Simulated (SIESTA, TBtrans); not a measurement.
# point contact of two Pb(111) tips, apexes (Pb and Pb) 3.41 Å apart as built, 3 x 3 cell: electron transport, first of a series, part 3 of 3

How does the conductance change along a series of junctions, the first being point contact of two Pb(111) tips, apexes (Pb and Pb) 3.41 Å apart as built, 3 x 3 cell? The current runs along the third cell vector; the first and last atoms are layers of the leads.

SIESTA 5.4.2 and TBtrans 5.4.2; PBE, numerical atomic orbitals (DZP), PseudoDojo norm-conserving files converted to PSML; Green functions with half-infinite leads (the session's first sound run).

So far, transmission at the Fermi level: step 4 (transmission at zero bias, case apex distance 3.41 Å) 2.01; step 6 (another cell, case apex distance 3.56 Å) 1.69; step 8 (another cell, case apex distance 3.96 Å) 0.935; step 10 (another cell, case apex distance 4.46 Å) 0.383; step 12 (another cell, case apex distance 5.06 Å) 0.110.

### Step 13. Self-consistent junction, 0 V, box 34.5 Å, case apex distance 5.76 Å

This step: PBE, numerical atomic orbitals (DZP), PseudoDojo norm-conserving files converted to PSML; periodic run of the junction (SIESTA 5.4.2).

Changed here: apex distance 5.76 Å.

File DEV.fdf:

```
SystemLabel DEV
NumberOfAtoms 71
NumberOfSpecies 1
%block ChemicalSpeciesLabel
  1 82 Pb
%endblock ChemicalSpeciesLabel
LatticeConstant 1.0 Ang
%block LatticeVectors
  10.670241 0.000000 0.000000
  5.335121 9.240700 0.000000
  0.000000 0.000000 34.510311
%endblock LatticeVectors
AtomicCoordinatesFormat Ang
%block AtomicCoordinatesAndAtomicSpecies
  0.000000 0.000000 1.452036 1
  1.778374 3.080233 1.452036 1
  3.556747 6.160467 1.452036 1
  3.556747 0.000000 1.452036 1
  5.335121 3.080233 1.452036 1
  7.113494 6.160467 1.452036 1
  7.113494 0.000000 1.452036 1
  8.891868 3.080233 1.452036 1
  10.670241 6.160467 1.452036 1
  1.778374 1.026744 4.356108 1
  3.556747 4.106978 4.356108 1
  5.335121 7.187211 4.356108 1
  5.335121 1.026744 4.356108 1
  7.113494 4.106978 4.356108 1
  8.891868 7.187211 4.356108 1
  8.891868 1.026744 4.356108 1
  10.670241 4.106978 4.356108 1
  12.448615 7.187211 4.356108 1
  3.556747 2.053489 7.260180 1
  5.335121 5.133722 7.260180 1
  7.113494 8.213956 7.260180 1
  7.113494 2.053489 7.260180 1
  8.891868 5.133722 7.260180 1
  10.670241 8.213956 7.260180 1
  10.670241 2.053489 7.260180 1
  12.448615 5.133722 7.260180 1
  14.226988 8.213956 7.260180 1
  8.891868 3.080233 10.164251 1
  7.113494 6.160467 10.164251 1
  5.335121 3.080233 10.164251 1
  7.113494 4.106978 12.923120 1
  7.113494 4.106978 18.683120 1
  8.891868 3.080233 21.441988 1
  7.113494 6.160467 21.441988 1
  5.335121 3.080233 21.441988 1
  3.556747 2.053489 24.346060 1
  5.335121 5.133722 24.346060 1
  7.113494 8.213956 24.346060 1
  7.113494 2.053489 24.346060 1
  8.891868 5.133722 24.346060 1
  10.670241 8.213956 24.346060 1
  10.670241 2.053489 24.346060 1
  12.448615 5.133722 24.346060 1
  14.226988 8.213956 24.346060 1
  0.000000 0.000000 27.250132 1
  1.778374 3.080233 27.250132 1
  3.556747 6.160467 27.250132 1
  3.556747 0.000000 27.250132 1
  5.335121 3.080233 27.250132 1
  7.113494 6.160467 27.250132 1
  7.113494 0.000000 27.250132 1
  8.891868 3.080233 27.250132 1
  10.670241 6.160467 27.250132 1
  1.778374 1.026744 30.154204 1
  3.556747 4.106978 30.154204 1
  5.335121 7.187211 30.154204 1
  5.335121 1.026744 30.154204 1
  7.113494 4.106978 30.154204 1
  8.891868 7.187211 30.154204 1
  8.891868 1.026744 30.154204 1
  10.670241 4.106978 30.154204 1
  12.448615 7.187211 30.154204 1
  3.556747 2.053489 33.058275 1
  5.335121 5.133722 33.058275 1
  7.113494 8.213956 33.058275 1
  7.113494 2.053489 33.058275 1
  8.891868 5.133722 33.058275 1
  10.670241 8.213956 33.058275 1
  10.670241 2.053489 33.058275 1
  12.448615 5.133722 33.058275 1
  14.226988 8.213956 33.058275 1
%endblock AtomicCoordinatesAndAtomicSpecies
XC.Functional GGA
XC.Authors PBE
PAO.BasisSize DZP
PAO.EnergyShift 0.01 Ry
PAO.SplitNorm 0.15
Mesh.Cutoff 250 Ry
ElectronicTemperature 300 K
Spin non-polarized
MaxSCFIterations 200
SCF.MustConverge true
SCF.DM.Tolerance 0.0001
SCF.H.Tolerance 0.001 eV
SCF.Mixer.Method Pulay
SCF.Mixer.Weight 0.05
SCF.Mixer.History 10
WriteMullikenPop 1
%block kgrid.MonkhorstPack
  2 0 0 0.0
  0 2 0 0.0
  0 0 2 0.0
%endblock kgrid.MonkhorstPack
%block TS.Elecs
  Left
  Right
%endblock TS.Elecs
%block TS.Elec.Left
  HS ELEC.TSHS
  chemical-potential Left
  semi-inf-direction -A3
  electrode-position 1
  bulk false
  Eta 0.0001 eV
  Out-of-core true
  tbt.Out-of-core false
%endblock TS.Elec.Left
%block TS.Elec.Right
  HS ELEC.TSHS
  chemical-potential Right
  semi-inf-direction +A3
  electrode-position end -1
  bulk false
  Eta 0.0001 eV
  Out-of-core true
  tbt.Out-of-core false
%endblock TS.Elec.Right
%block TS.ChemPots
  Left
  Right
%endblock TS.ChemPots
%block TS.ChemPot.Left
  mu V/2
  contour.eq
    begin
      C-Left
      T-Left
    end
%endblock TS.ChemPot.Left
%block TS.Contour.C-Left
  part circle
  from -40.0 eV + V/2 to -10 kT + V/2
  points 25
  method g-legendre
%endblock TS.Contour.C-Left
%block TS.Contour.T-Left
  part tail
  from prev to inf
  points 10
  method g-fermi
%endblock TS.Contour.T-Left
%block TS.ChemPot.Right
  mu -V/2
  contour.eq
    begin
      C-Right
      T-Right
    end
%endblock TS.ChemPot.Right
%block TS.Contour.C-Right
  part circle
  from -40.0 eV - V/2 to -10 kT - V/2
  points 25
  method g-legendre
%endblock TS.Contour.C-Right
%block TS.Contour.T-Right
  part tail
  from prev to inf
  points 10
  method g-fermi
%endblock TS.Contour.T-Right
TS.Elecs.Neglect.Principal true
TS.Contours.Eq.Pole 2.5 eV
%block TS.Contours.nEq
  neq
%endblock TS.Contours.nEq
%block TS.Contour.nEq.neq
  part line
  from -|V|/2 - 5 kT to |V|/2 + 5 kT
  delta 0.02 eV
  method mid-rule
%endblock TS.Contour.nEq.neq
SaveElectrostaticPotential true
DM.UseSaveDM true
SolutionMethod diagon
TS.HS.Save true
```

Started as:

```
OMP_NUM_THREADS=1 mpirun -n 4 siesta DEV.fdf > s5.scf0.out
```

Elapsed: 5.8 min, on 4 MPI ranks of Intel Xeon Platinum 8375C at 2.90GHz (Ice Lake), shared host; peak memory 2.1 GiB.

The largest force on an atom between the electrode layers is 1.4 eV/Å, so this geometry lies well off its minimum at this level.

### Step 14. Transmission at zero bias, box 34.5 Å, case apex distance 5.76 Å

This step: PBE, numerical atomic orbitals (DZP), PseudoDojo norm-conserving files converted to PSML; Hamiltonian of the periodic cell between leads' self-energies (TBtrans 5.4.2).

File TBT.fdf:

```
TS.Voltage 0 eV
TBT.HS DEV.TSHS
%block TBT.k
  4 0 0 0.0
  0 4 0 0.0
  0 0 1 0.0
%endblock TBT.k
%block TBT.Contour.line
  from -1.02 eV to 1.02 eV
  delta 0.04 eV
  method mid-rule
%endblock TBT.Contour.line
TBT.T.Bulk true
TBT.DOS.Gf true
TBT.T.Eig 3
TBT.Elecs.Eta 0.0001 eV
%include DEV.fdf
```

Started as:

```
OMP_NUM_THREADS=1 mpirun -n 4 tbtrans TBT.fdf > s5.tbt0.out
```

The job ended after 12 min (4 MPI ranks; peak memory 0.69 GiB).

One spin. The transmission by energy, zero at the Fermi level:

| energy (eV) | transmission |
| --- | --- |
| -1.000 | 0.00684 |
| -0.920 | 0.00603 |
| -0.880 | 0.00647 |
| -0.800 | 0.00863 |
| -0.720 | 0.0101 |
| -0.640 | 0.0121 |
| -0.600 | 0.0134 |
| -0.520 | 0.0156 |
| -0.440 | 0.0178 |
| -0.360 | 0.0188 |
| -0.320 | 0.0188 |
| -0.240 | 0.0175 |
| -0.160 | 0.0176 |
| -0.120 | 0.0185 |
| -0.040 | 0.0199 |
| 0.000 | 0.0206 |
| 0.040 | 0.0219 |
| 0.120 | 0.0255 |
| 0.160 | 0.0271 |
| 0.240 | 0.0312 |
| 0.320 | 0.0352 |
| 0.360 | 0.0371 |
| 0.440 | 0.0407 |
| 0.520 | 0.0448 |
| 0.600 | 0.0510 |
| 0.640 | 0.0548 |
| 0.720 | 0.0610 |
| 0.800 | 0.0676 |
| 0.880 | 0.0710 |
| 0.920 | 0.0738 |
| 1.000 | 0.0815 |

The conductance is 0.0209 G0, 0.010 times that of the case apex distance 3.41 Å. The largest eigenchannels at the Fermi level pass 0.017, 0.0020 and 0.0012 (means over the transverse mesh). The thermopower is negative, since T(E) rises through the Fermi level. By hand: Mott's formula S = −(π²k²T/3e) d ln T/dE has the factor 7.33 µV/K × eV at 300 K; T(−0.05 eV) = 0.01974 and T(+0.05 eV) = 0.02232 give a slope of 1.23 per eV and S ≈ -9.01 µV/K, against -9.56 from the full integral.

### Step 15. The series together

The runs compared:

| case | conductance (G₀) |
| --- | --- |
| apex distance 3.41 Å | 2.011 |
| apex distance 3.56 Å | 1.688 |
| apex distance 3.96 Å | 0.9396 |
| apex distance 4.46 Å | 0.3869 |
| apex distance 5.06 Å | 0.1119 |
| apex distance 5.76 Å | 0.02092 |

The runs together. Transmission against energy, zero at the Fermi level:

| energy (eV) | apex distance 3.41 Å | apex distance 3.56 Å | apex distance 3.96 Å | apex distance 4.46 Å | apex distance 5.06 Å | apex distance 5.76 Å |
| --- | --- | --- | --- | --- | --- | --- |
| -1.000 | 0.676 | 0.568 | 0.329 | 0.141 | 0.0398 | 0.00684 |
| -0.920 | 0.621 | 0.500 | 0.284 | 0.122 | 0.0346 | 0.00603 |
| -0.840 | 0.703 | 0.591 | 0.351 | 0.155 | 0.0447 | 0.00793 |
| -0.760 | 0.814 | 0.678 | 0.401 | 0.178 | 0.0521 | 0.00933 |
| -0.680 | 0.984 | 0.812 | 0.471 | 0.208 | 0.0610 | 0.0110 |
| -0.600 | 1.18 | 0.976 | 0.567 | 0.251 | 0.0739 | 0.0134 |
| -0.520 | 1.31 | 1.11 | 0.652 | 0.290 | 0.0858 | 0.0156 |
| -0.440 | 1.39 | 1.20 | 0.737 | 0.332 | 0.0983 | 0.0178 |
| -0.360 | 1.47 | 1.28 | 0.796 | 0.356 | 0.105 | 0.0188 |
| -0.280 | 1.59 | 1.36 | 0.819 | 0.357 | 0.103 | 0.0185 |
| -0.200 | 1.74 | 1.46 | 0.813 | 0.335 | 0.0953 | 0.0172 |
| -0.120 | 1.88 | 1.56 | 0.857 | 0.351 | 0.101 | 0.0185 |
| -0.040 | 2.00 | 1.68 | 0.923 | 0.376 | 0.107 | 0.0199 |
| 0.000 | 2.01 | 1.69 | 0.935 | 0.383 | 0.110 | 0.0206 |
| 0.040 | 2.03 | 1.71 | 0.962 | 0.399 | 0.116 | 0.0219 |
| 0.080 | 2.04 | 1.72 | 0.986 | 0.419 | 0.124 | 0.0237 |
| 0.120 | 2.02 | 1.71 | 0.994 | 0.434 | 0.132 | 0.0255 |
| 0.200 | 1.94 | 1.65 | 0.992 | 0.456 | 0.145 | 0.0292 |
| 0.280 | 1.94 | 1.67 | 1.02 | 0.486 | 0.160 | 0.0331 |
| 0.360 | 1.97 | 1.70 | 1.06 | 0.516 | 0.175 | 0.0371 |
| 0.440 | 1.95 | 1.69 | 1.07 | 0.534 | 0.187 | 0.0407 |
| 0.520 | 1.89 | 1.64 | 1.06 | 0.549 | 0.199 | 0.0448 |
| 0.600 | 1.90 | 1.65 | 1.09 | 0.585 | 0.220 | 0.0510 |
| 0.680 | 1.89 | 1.65 | 1.11 | 0.619 | 0.243 | 0.0579 |
| 0.760 | 1.86 | 1.63 | 1.12 | 0.645 | 0.262 | 0.0643 |
| 0.840 | 1.83 | 1.62 | 1.13 | 0.670 | 0.281 | 0.0709 |
| 0.920 | 1.89 | 1.67 | 1.16 | 0.683 | 0.288 | 0.0738 |
| 1.000 | 1.90 | 1.68 | 1.18 | 0.710 | 0.309 | 0.0815 |

### Step 16. Trend over the series

This step: conductance over a series of junctions (SIESTA post-processed).

The members are gathered to read the trend.

Table of conductance by apex distance:

| apex distance (Å) | conductance (G0 = 2e²/h, a cell) |
| --- | --- |
| 3.410 | 2.01 |
| 3.560 | 1.69 |
| 3.960 | 0.940 |
| 4.460 | 0.387 |
| 5.060 | 0.112 |
| 5.760 | 0.0209 |

### Step 17. Results

```yaml
conductance_apex_distance_3p41_a: 2.01 G₀
conductance_apex_distance_5p76_a: 0.0209 G₀
```

What this shows: The conductance goes from 2.01 to 0.0209 G0 as the apex distance goes from 3.41 to 5.76 Å, falling at every step. The geometry stands as built, unrelaxed; at zero bias the first case bears forces up to 0.69 eV/Å on atoms away from the electrode layers. The lower face lies in the electrode layer itself, so the junction's own Hamiltonian is kept there and the leads enter by their self-energies alone. The transverse mesh and the energy step were not refined, so the conductance is not shown to be converged. Spin-orbit coupling is left out. Of the session's 22 records, 8 are not shown: repeated electrode runs and relaxations, cycles of the same form as earlier ones, some side tests of settings, or summaries that rest on unsound runs.

[Logs are printed without paths, hosts, clocks, repeated set-up lines and the standing remarks that a program may print on its own settings, such as how far it seeks lower states.]

[Hosts, paths, dates, database ids (printed as entryN), source tags and the programs' standing remarks are cut or masked in the printed files.]
